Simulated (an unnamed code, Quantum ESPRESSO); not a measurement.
# CaC2 (I4/mmm): third-order response, part 2 of 3

Which lines does CaC2 (I4/mmm) show in Raman and infrared spectra?

Quantum ESPRESSO 8.0 development, patched; DFT LDA, scalar-relativistic, plane waves, PseudoDojo norm-conserving pseudopotentials.

So far. Step 2 (A first look): A gap of 1.2 eV opens on this mesh, so the crystal is taken as an insulator; the start stands at -4.5 GPa. Step 4 (Self-consistent run for the response): The cell stands at -0.14 GPa, close enough for phonons. The relaxed cell has a = 3.756, c = 6.273 Å (conventional setting).

**5. Zone-centre response**

At q = 0 one unit cell holds all displacements; symmetry groups them into irreducible representations that are solved one by one. The response to a field gives ε∞ and the Born charges, which polar modes need. Third-order response adds the Raman tensors.

The input, ph.in:

```
phonons
&inputph
   prefix = 'x'
   outdir = './tmp'
   fildyn = 'g.dyn'
   tr2_ph = 1.0d-18
   epsil = .true.
   lraman = .true.
   elop = .true.
/
0.000000000 0.000000000 0.000000000
```

Launch:

```bash
$ OMP_NUM_THREADS=1 mpirun -n 8 ph.x -nk 8 -in ph.in > ph.out
```

Output:

```text
[banners, grids, parts of the stress and lines that vanish by symmetry left out]
[banner, memory and clock lines left out]
Program PHONON v.8.0dev

[...]
(   1q-points):
[...]
Exchange-correlation= PW
                           (   1   4   0   0   0   0   0)
[...]
kinetic-energy cut-off    =      74.0000  Ry
     charge density cut-off    =     296.0000  Ry
     convergence threshold     =      1.0E-18
[...]
Exchange-correlation= PW
                           (   1   4   0   0   0   0   0)
[...]
q = (   0.0000000   0.0000000   0.0000000 )
     17 Sym.Ops. (with q -> -q+G )
     G cutoff =  452.3040  (  25769 G-vectors)     FFT grid: ( 45, 45, 45)
     number of k points=    59
[...]
Mode symmetry, D_4h(4/mmm) point group:
[...]
Dielectric constant
[...]
End of electric fields calculation
          Dielectric constant in cartesian axis
          (       3.967469933      -0.000000000       0.000000000 )
          (       0.000000000       3.967469933       0.000000000 )
          (       0.000000000       0.000000000       5.148090884 )
          Effective charges (d Force / dE) in cartesian axis without acoustic sum rule applied (asr)
           atom    1  Ca    Mean Z*:        2.26942
      Ex  (        2.39740       -0.00000       -0.00000 )
      Ey  (       -0.00000        2.39740       -0.00000 )
      Ez  (       -0.00000       -0.00000        2.01346 )
           atom    2  C     Mean Z*:       -1.13463
      Ex  (       -1.19864        0.00000       -0.00000 )
      Ey  (       -0.00000       -1.19864       -0.00000 )
      Ez  (        0.00000        0.00000       -1.00659 )
           atom    3  C     Mean Z*:       -1.13463
      Ex  (       -1.19864       -0.00000        0.00000 )
      Ey  (       -0.00000       -1.19864        0.00000 )
      Ez  (       -0.00000        0.00000       -1.00659 )
          Effective charges Sum: Mean:        0.00017
[...]
Effective charges (d Force / dE) in cartesian axis with asr applied:
           atom    1  Ca    Mean Z*:        2.26936
[...]
atom    2  C     Mean Z*:       -1.13468
[...]
atom    3  C     Mean Z*:       -1.13468
[...]
Dielectric constant from finite-differences
          (       3.967439296       0.000000000       0.000000000 )
          (       0.000000000       3.967439296       0.000000000 )
          (       0.000000000       0.000000000       5.148283655 )
[...]
(       0.000000000      -0.000000000       0.000000000 )
          (      -0.000000000      -0.000000000      -0.000000000 )
          (       0.000000000      -0.000000000      -0.000000000 )
          (       0.000000000       0.000000000       0.000000000 )
          (      -0.000000000       0.000000000       0.000000000 )
          (       0.000000000      -0.000000000       0.000000000 )
          (       0.000000000      -0.000000000       0.000000000 )
          (      -0.000000000       0.000000000       0.000000000 )
[...]
(      -0.000000000      -0.000000000      -0.574887787 )
          (      -0.000000000      -0.574887787      -0.000000000 )
          (      -1.383361021      -0.000000000      -0.000000000 )
          (      -0.000000000      -1.383361021      -0.000000000 )
          (      -0.000000000      -0.000000000      -6.156712197 )
[...]
Representation #   1 mode #   1
[...]
End of self-consistent calculation
     Convergence has been achieved
     Representation #   2 modes #   2   3
[...]
End of self-consistent calculation
     Convergence has been achieved
     Representation #   3 mode #   4
[...]
End of self-consistent calculation
     Convergence has been achieved
     Representation #   4 mode #   5
[...]
End of self-consistent calculation
     Convergence has been achieved
     Representation #   5 modes #   6   7
[...]
End of self-consistent calculation
     Convergence has been achieved
     Representation #   6 modes #   8   9
[...]
End of self-consistent calculation
     Convergence has been achieved
[...]
Dielectric constant in cartesian axis
          (       3.967469933      -0.000000000       0.000000000 )
          (       0.000000000       3.967469933       0.000000000 )
          (       0.000000000       0.000000000       5.148090884 )
          Effective charges (d Force / dE) in cartesian axis without acoustic sum rule applied (asr)
           atom    1  Ca    Mean Z*:        2.26942
      Ex  (        2.39740       -0.00000       -0.00000 )
      Ey  (       -0.00000        2.39740       -0.00000 )
      Ez  (       -0.00000       -0.00000        2.01346 )
           atom    2  C     Mean Z*:       -1.13463
      Ex  (       -1.19864        0.00000       -0.00000 )
      Ey  (       -0.00000       -1.19864       -0.00000 )
      Ez  (        0.00000        0.00000       -1.00659 )
           atom    3  C     Mean Z*:       -1.13463
      Ex  (       -1.19864       -0.00000        0.00000 )
      Ey  (       -0.00000       -1.19864        0.00000 )
      Ez  (       -0.00000        0.00000       -1.00659 )
          Effective charges Sum: Mean:        0.00017
[...]
Effective charges (d Force / dE) in cartesian axis with asr applied:
           atom    1  Ca    Mean Z*:        2.26936
[...]
atom    2  C     Mean Z*:       -1.13468
[...]
atom    3  C     Mean Z*:       -1.13468
[...]
q = (    0.000000000   0.000000000   0.000000000 )
[...]
freq (    1) =      -0.031822 [THz] =      -1.061458 [cm-1]
     freq (    2) =      -0.031822 [THz] =      -1.061458 [cm-1]
     freq (    3) =       0.010944 [THz] =       0.365063 [cm-1]
     freq (    4) =       7.508622 [THz] =     250.460665 [cm-1]
     freq (    5) =       7.508622 [THz] =     250.460665 [cm-1]
     freq (    6) =       9.358404 [THz] =     312.162745 [cm-1]
     freq (    7) =       9.358404 [THz] =     312.162745 [cm-1]
     freq (    8) =       9.931806 [THz] =     331.289372 [cm-1]
     freq (    9) =      56.503980 [THz] =    1884.769901 [cm-1]
[...]
Mode symmetry, D_4h(4/mmm) point group:
     freq (   1-   2) =         -1.1  [cm-1]   --> E_u  X_5' M_5'  I
     freq (   3-   3) =          0.4  [cm-1]   --> A_2u X_4' M_4'  I
     freq (   4-   5) =        250.5  [cm-1]   --> E_u  X_5' M_5'  I
     freq (   6-   7) =        312.2  [cm-1]   --> E_g  X_5  M_5   R
     freq (   8-   8) =        331.3  [cm-1]   --> A_2u X_4' M_4'  I
     freq (   9-   9) =       1884.8  [cm-1]   --> A_1g X_1  M_1   R
```

Numbers from this step:

```
miss of the charge sum rule                                       : 2.80e-4 e
largest acoustic frequency at the zone centre before the sum rule : -1.06 cm⁻¹
highest optical zone-centre mode (no LO-TO term)                  : 1885 cm⁻¹
lowest optical zone-centre mode                                   : 250.5 cm⁻¹
mean high-frequency dielectric constant                           : 4.361
largest Born charge in size (third of the trace)                  : 2.269 e
```

Born charge (rows field, columns displacement), before the sum rule (e), principal values of the symmetric part by kind of site:

| atom | atoms with these values | low | middle | high | mean |
| --- | --- | --- | --- | --- | --- |
| Ca1 | 1 | 2.01 | 2.40 | 2.40 | 2.27 |
| C2 | 2 | -1.20 | -1.20 | -1.01 | -1.13 |

In full for C2:

```
-1.20  0.00  0.00
 0.00 -1.20  0.00
 0.00  0.00 -1.01
```

High-frequency dielectric tensor:

```
3.97 0.00 0.00
0.00 3.97 0.00
0.00 0.00 5.15
```

The acoustic modes at Γ come out as far as 1.1 cm⁻¹ from zero, where they should vanish, a small numerical error; the Born charges miss their sum rule by 2.8e-4 e, which is good.

**6. Zone-centre analysis**

A rigid shift of the crystal must cost nothing, but grids and finite bases break this; the acoustic sum rule is imposed before the matrix is diagonalised again. With Born charges the intensities follow, and the static dielectric tensor.

The input, dynmat.in:

```
&input
   fildyn = 'g.dyn'
   asr = 'crystal'
   fileig = 'dynmat.eig'
   lperm = .true.
/
```

Launch:

```bash
$ dynmat.x -in dynmat.in > dynmat.out
```

Output:

```text
[banner, memory and clock lines left out]
Program DYNMAT v.8.0dev

     Reading Dynamical Matrix from file g.dyn
     ...Force constants read
     ...epsilon and Z* read
     ...Raman cross sections read
     Acoustic Sum Rule: || Z*(ASR) - Z*(orig)|| =    1.825452E-04
     Acoustic Sum Rule: ||dyn(ASR) - dyn(orig)||=    3.047305E-06
     A direction for q was not specified:TO-LO splitting will be absent

     Polarizability (A^3 units)
     multiply by 0.471623 for Clausius-Mossotti correction (not under assume_isolated = 'mt')
        10.449831    0.000000    0.000000
        -0.000000   10.449831    0.000000
         0.000000    0.000000   14.607343

     IR activities are in (D/A)^2/amu units
     Raman activities are in A^4/amu units
     multiply Raman by 0.049474 for Clausius-Mossotti correction (not under assume_isolated = 'mt')

# mode   [cm-1]    [THz]      IR          Raman   depol.fact
    1     -0.00   -0.0000    0.0000         0.0000    0.4404
    2     -0.00   -0.0000    0.0000         0.0000    0.2585
    3      0.00    0.0000    0.0000         0.0000    0.7475
    4    250.46    7.5086    8.8283         0.0000    0.4116
    5    250.46    7.5086    8.8283         0.0000    0.2055
    6    312.16    9.3584    0.0000        51.1776    0.7500
    7    312.16    9.3584    0.0000        51.1776    0.7500
    8    331.29    9.9318    6.2267         0.0000    0.7500
    9   1884.77   56.5040    0.0000      4111.9005    0.1397

Electronic dielectric permittivity tensor (relative, adimensional)
         3.967470    0.000000    0.000000
        -0.000000    3.967470    0.000000
         0.000000    0.000000    5.148091

 ... with zone-center polar mode contributions
        10.750413    0.000000    0.000000
         0.000000   10.750413   -0.000000
         0.000000   -0.000000    7.882522
```

Read from the output:

```yaml
mean_static_dielectric_constant: 9.794
```

Unit eigenvectors of the mass-weighted matrix after the sum rule; no LO-TO term. The modes at Γ (shares of kinetic energy by element, %):

| mode | frequency (cm⁻¹) | symmetry | Ca % | C % |
| --- | --- | --- | --- | --- |
| 1 | 0.0 | acoustic | 63 | 37 |
| 2 | 0.0 | acoustic | 63 | 37 |
| 3 | 0.0 | acoustic | 63 | 37 |
| 4 | 250.5 | Eu | 37 | 63 |
| 5 | 250.5 | Eu | 37 | 63 |
| 6 | 312.2 | Eg | 0 | 100 |
| 7 | 312.2 | Eg | 0 | 100 |
| 8 | 331.3 | A2u | 37 | 63 |
| 9 | 1884.8 | A1g | 0 | 100 |

Displacements in mode 4 (250.5 cm⁻¹), the largest set to 1:
```
Ca1  0.19  0.60  0.00
C2  -0.32 -1.00  0.00
C3  -0.32 -1.00  0.00
```

Displacements in mode 8 (331.3 cm⁻¹), the largest set to 1:
```
Ca1  0.00  0.00  0.60
C2   0.00  0.00 -1.00
C3   0.00  0.00 -1.00
```

Degenerate modes summed, no LO-TO term. Lines of the infrared spectrum (strongest = 100):

| position (cm⁻¹) | lines merged | label | IR intensity, relative |
| --- | --- | --- | --- |
| 250 | 2 | Eu | 100 |
| 312 | 2 | Eg | 0.0 |
| 331 | 1 | A2u | 35 |
| 1885 | 1 | A1g | 0.0 |

Degenerate modes summed. Raman lines, with heights relative to the strongest:

| position (cm⁻¹) | lines merged | label | Raman activity, relative |
| --- | --- | --- | --- |
| 250 | 2 | Eu | 0.0 |
| 312 | 2 | Eg | 2.5 |
| 331 | 1 | A2u | 0.0 |
| 1885 | 1 | A1g | 100 |

Static dielectric tensor (ions relaxed, fixed cell):

```
10.75  0.00  0.00
 0.00 10.75  0.00
 0.00  0.00  7.88
```

The rule moves no optical mode by more than 0.1 cm⁻¹.

**7. Sum rules set otherwise: a sum rule for molecules or wires on a crystal**

This rule also removes rotations, which suits molecules and not a crystal; it is tried to see the harm.

The input, dynmat.in:

```
&input
   fildyn = 'g.dyn'
   asr = 'zero-dim'
   fileig = 'dynmat.eig'
   lperm = .true.
/
```

Launch:

```bash
$ dynmat.x -in dynmat.in > dynmat.out
```

Output:

```text
[banner, memory and clock lines left out]
Program DYNMAT v.8.0dev

     Reading Dynamical Matrix from file g.dyn
     ...Force constants read
     ...epsilon and Z* read
     ...Raman cross sections read
     Warning: this looks like a crystal, not a molecule in a box: use asr = 'crystal'
     Acoustic Sum Rule: || Z*(ASR) - Z*(orig)|| =    1.825452E-04
     Acoustic Sum Rule: ||dyn(ASR) - dyn(orig)||=    1.489276E-01
     Message from routine dynmat:
     WARNING: the charges keep any dipole. Ignore the strengths of the modes set to zero; with q typed a rigid rotation may get a frequency
     A direction for q was not specified:TO-LO splitting will be absent

     Polarizability (A^3 units)
     multiply by 0.471623 for Clausius-Mossotti correction (not under assume_isolated = 'mt')
        10.449831    0.000000    0.000000
        -0.000000   10.449831    0.000000
         0.000000    0.000000   14.607343

     IR activities are in (D/A)^2/amu units
     Raman activities are in A^4/amu units
     multiply Raman by 0.049474 for Clausius-Mossotti correction (not under assume_isolated = 'mt')

# mode   [cm-1]    [THz]      IR          Raman   depol.fact
    1     -0.00   -0.0000    2.2247         0.8236    0.7500
    2     -0.00   -0.0000    3.3672         1.2466    0.7500
    3     -0.00   -0.0000    5.5616         2.0590    0.7500
    4      0.00    0.0000    4.8355         1.7902    0.7500
    5      0.00    0.0000    0.6077         0.2250    0.7500
    6    307.63    9.2224    0.5300        48.1054    0.7500
    7    307.63    9.2224    0.5300        48.1054    0.7500
    8    331.29    9.9318    6.2267         0.0000    0.7091
    9   1884.77   56.5040    0.0000      4111.9005    0.1397

Electronic dielectric permittivity tensor (relative, adimensional)
         3.967470    0.000000    0.000000
        -0.000000    3.967470    0.000000
         0.000000    0.000000    5.148091

 ... with zone-center polar mode contributions
         4.237381   -0.000000    0.000000
        -0.000000    4.237381    0.000000
         0.000000    0.000000    7.882522
```

The program raised no error, yet the settings are not those of a careful run.

The fault: a sum rule for molecules or wires on a crystal; 2 optical modes are projected out to zero frequency, as if they were rotations, and the static dielectric tensor is spoilt.

For a crystal the rule has to be 'simple' or 'crystal'.

Zone-centre frequencies as printed; negative means imaginary. Modes:

| mode | frequency (cm⁻¹) |
| --- | --- |
| 1 | 0 |
| 2 | 0 |
| 3 | 0 |
| 4 | 0 |
| 5 | 0 |
| 6 | 307.6 |
| 7 | 307.6 |
| 8 | 331.3 |
| 9 | 1885 |

**8. Sum rules set otherwise (asr simple)**

The rule can be imposed in more than one way; the choices should agree where the raw error is small.

The input, dynmat.in:

```
&input
   fildyn = 'g.dyn'
   asr = 'simple'
   fileig = 'dynmat.eig'
   lperm = .true.
/
```

Launch:

```bash
$ dynmat.x -in dynmat.in > dynmat.out
```

Output:

```text
[banner, memory and clock lines left out]
Program DYNMAT v.8.0dev

     Reading Dynamical Matrix from file g.dyn
     ...Force constants read
     ...epsilon and Z* read
     ...Raman cross sections read
     A direction for q was not specified:TO-LO splitting will be absent

     Polarizability (A^3 units)
     multiply by 0.471623 for Clausius-Mossotti correction (not under assume_isolated = 'mt')
        10.449831    0.000000    0.000000
        -0.000000   10.449831    0.000000
         0.000000    0.000000   14.607343

     IR activities are in (D/A)^2/amu units
     Raman activities are in A^4/amu units
     multiply Raman by 0.049474 for Clausius-Mossotti correction (not under assume_isolated = 'mt')

# mode   [cm-1]    [THz]      IR          Raman   depol.fact
    1     -0.00   -0.0000    0.0000         0.0000    0.2662
    2      0.00    0.0000    0.0000         0.0000    0.3040
    3      0.00    0.0000    0.0000         0.0000    0.6799
    4    250.46    7.5087    8.8283         0.0000    0.2597
    5    250.46    7.5087    8.8283         0.0000    0.4549
    6    312.17    9.3585    0.0000        51.1776    0.7500
    7    312.17    9.3585    0.0000        51.1776    0.7500
    8    331.29    9.9318    6.2267         0.0000    0.3639
    9   1884.77   56.5040    0.0000      4111.9005    0.1397

Electronic dielectric permittivity tensor (relative, adimensional)
         3.967470    0.000000    0.000000
        -0.000000    3.967470    0.000000
         0.000000    0.000000    5.148091

 ... with zone-center polar mode contributions
        10.750286    0.000000   -0.000000
         0.000000   10.750286   -0.000000
        -0.000000   -0.000000    7.882514

)
 **************************************************************************
```

Zone-centre frequencies as printed; negative means imaginary. Modes:

| mode | frequency (cm⁻¹) |
| --- | --- |
| 1 | 0 |
| 2 | 0 |
| 3 | 0 |
| 4 | 250.5 |
| 5 | 250.5 |
| 6 | 312.2 |
| 7 | 312.2 |
| 8 | 331.3 |
| 9 | 1885 |

Against the first rule no mode moves by more than 0.1 cm⁻¹.

**9. Modes along a direction of q (1 0 0)**

A longitudinal polar mode sets up a macroscopic field that stiffens it; the term hangs on the direction from which q goes to zero.

The input, dynmat.in:

```
&input
   fildyn = 'g.dyn'
   asr = 'crystal'
   fileig = 'dynmat.eig'
   q(1) = 1.0
   q(2) = 0.0
   q(3) = 0.0
/
```

Launch:

```bash
$ dynmat.x -in dynmat.in > dynmat.out
```

Output:

```text
[banner, memory and clock lines left out]
Program DYNMAT v.8.0dev

     Reading Dynamical Matrix from file g.dyn
     ...Force constants read
     ...epsilon and Z* read
     ...Raman cross sections read
     Acoustic Sum Rule: || Z*(ASR) - Z*(orig)|| =    1.825452E-04
     Acoustic Sum Rule: ||dyn(ASR) - dyn(orig)||=    3.047305E-06

     Polarizability (A^3 units)
     multiply by 0.471623 for Clausius-Mossotti correction (not under assume_isolated = 'mt')
        10.449831    0.000000    0.000000
        -0.000000   10.449831    0.000000
         0.000000    0.000000   14.607343

     IR activities are in (D/A)^2/amu units
     Raman activities are in A^4/amu units
     multiply Raman by 0.049474 for Clausius-Mossotti correction (not under assume_isolated = 'mt')

# mode   [cm-1]    [THz]      IR          Raman   depol.fact
    1     -0.00   -0.0000    0.0000         0.0000    0.3261
    2     -0.00   -0.0000    0.0000         0.0000    0.2579
    3      0.00    0.0000    0.0000         0.0000    0.7479
    4    250.46    7.5086    8.8283         0.0000    0.3500
    5    312.16    9.3584    0.0000        51.1776    0.7500
    6    312.16    9.3584    0.0000        51.1776    0.7500
    7    331.29    9.9318    6.2267         0.0000    0.7175
    8    412.28   12.3600    8.8283         0.0000    0.2608
    9   1884.77   56.5040    0.0000      4111.9005    0.1397

[end of the log left out, with the tail of the file of modes that dynmat.x writes under the same name]
```

Numbers from this step:

```
highest mode moved by the LO-TO term : 412.3 cm⁻¹
```

Zone-centre frequencies as printed; negative means imaginary. Modes:

| mode | frequency (cm⁻¹) |
| --- | --- |
| 1 | 0 |
| 2 | 0 |
| 3 | 0 |
| 4 | 250.5 |
| 5 | 312.2 |
| 6 | 312.2 |
| 7 | 331.3 |
| 8 | 412.3 |
| 9 | 1885 |

The field moves one mode, from 250 to 412 cm⁻¹; the others stay.

**10. Modes along a direction of q (0 0 1)**

The input, dynmat.in:

```
&input
   fildyn = 'g.dyn'
   asr = 'crystal'
   fileig = 'dynmat.eig'
   q(1) = 0.0
   q(2) = 0.0
   q(3) = 1.0
/
```

Launch:

```bash
$ dynmat.x -in dynmat.in > dynmat.out
```

Output:

```text
[banner, memory and clock lines left out]
Program DYNMAT v.8.0dev

     Reading Dynamical Matrix from file g.dyn
     ...Force constants read
     ...epsilon and Z* read
     ...Raman cross sections read
     Acoustic Sum Rule: || Z*(ASR) - Z*(orig)|| =    1.825452E-04
     Acoustic Sum Rule: ||dyn(ASR) - dyn(orig)||=    3.047305E-06

     Polarizability (A^3 units)
     multiply by 0.471623 for Clausius-Mossotti correction (not under assume_isolated = 'mt')
        10.449831    0.000000    0.000000
        -0.000000   10.449831    0.000000
         0.000000    0.000000   14.607343

     IR activities are in (D/A)^2/amu units
     Raman activities are in A^4/amu units
     multiply Raman by 0.049474 for Clausius-Mossotti correction (not under assume_isolated = 'mt')

# mode   [cm-1]    [THz]      IR          Raman   depol.fact
    1     -0.00   -0.0000    0.0000         0.0000    0.5360
    2      0.00    0.0000    0.0000         0.0000    0.2564
    3      0.00    0.0000    0.0000         0.0000    0.3804
    4    250.46    7.5086    8.8283         0.0000    0.3855
    5    250.46    7.5086    8.8283         0.0000    0.2475
    6    312.16    9.3584    0.0000        51.1776    0.7500
    7    312.16    9.3584    0.0000        51.1776    0.7500
    8    409.94   12.2896    6.2267         0.0000    0.4569
    9   1884.77   56.5040    0.0000      4111.9005    0.1397

[end of the log left out, with the tail of the file of modes that dynmat.x writes under the same name]
```

Read from the output:

- highest mode moved by the LO-TO term: 409.9 cm⁻¹

Zone-centre frequencies as printed; negative means imaginary. Modes:

| mode | frequency (cm⁻¹) |
| --- | --- |
| 1 | 0 |
| 2 | 0 |
| 3 | 0 |
| 4 | 250.5 |
| 5 | 250.5 |
| 6 | 312.2 |
| 7 | 312.2 |
| 8 | 409.9 |
| 9 | 1885 |

The field moves one mode, from 331 to 410 cm⁻¹; the others stay.

[end of part 2 of 3]

[Host names and launcher messages were left out of these logs when they were recorded.]

[Logs are printed without paths, hosts, clocks, repeated set-up lines and the standing remarks that a program may print on its own settings, such as how far it seeks lower states.]

[Hosts, paths, dates, database ids (printed as entryN), source tags and the programs' standing remarks are cut or masked in the printed files.]
